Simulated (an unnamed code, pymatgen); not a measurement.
## YSc3: calculated diffraction lines

Space group Pm-3m (no. 221), a = 4.6627 Å.

| site | atom | x | y | z |
| --- | --- | --- | --- | --- |
| 1a | Y | 0 | 0 | 0 |
| 3c | Sc | 1/2 | 0 | 1/2 |

The structure is made up (other elements in a known structure type) and was relaxed with DFT (PBEsol) in that symmetry; it need not be stable.

Predict the lines for neutrons of λ = 2.52 Å, 10° to 90° (lines of intensity 1 or more), with isotropic B of 0.71 Å² (Y) and 1.03 Å² (Sc).

```tsv
2θ (°)	d (Å)	I	hkl
31.356	4.6627	2.2	100
44.935	3.2970	2.2	110
55.816	2.6920	100.0	111
65.430	2.3313	57.8	200
74.350	2.0852	1.8	210
82.894	1.9035	1.6	211
```

The strongest lines are 111 at 55.82°, 200 at 65.43° and 110 at 44.94°. Calculated with pymatgen: kinematic powder neutron diffraction, constant wavelength, bound coherent scattering lengths of natural elements, Lorentz factor 1/(sin² θ cos θ), nuclear scattering alone.

Intensity goes as |F|² × multiplicity × Lorentz factor, with F = Σ b exp(−B s²) × Σ exp 2πi(hx + ky + lz) over the elements, s = sin θ/λ (b in fm):

| hkl | s (Å⁻¹) | Y: b·T × phase sum | Sc: b·T × phase sum | abs F | m | L | I |
| --- | --- | --- | --- | --- | --- | --- | --- |
| 111 | 0.186 | 7.56 × (1.00) | 11.86 × (3.00) | 43.1 | 8 | 5.2 | 100.0 |
| 210 | 0.240 | 7.44 × (1.00) | 11.58 × (-1.00) | 4.1 | 24 | 3.4 | 1.8 |
| 200 | 0.214 | 7.50 × (1.00) | 11.72 × (3.00) | 42.7 | 6 | 4.1 | 57.8 |

For 111, |F| is 100 % of what all atoms in phase would give; for 210 it is 10 %.

What the underlying runs cost (YSc3), all on 4 threads of Arm Neoverse V2, shared host:

| program | run | level | atoms | k-mesh | cutoff | wall time |
| --- | --- | --- | --- | --- | --- | --- |
| pymatgen | neutron powder pattern | – | – | – | – | 1.1 s |
| unnamed code | cell relaxation | PBEsol | 4 | 6×6×6 | 420 eV | 3.2 s |

[Logs are printed without paths, hosts, clocks, repeated set-up lines and the standing remarks that a program may print on its own settings, such as how far it seeks lower states.]

[A formula made up here can match a known compound.]
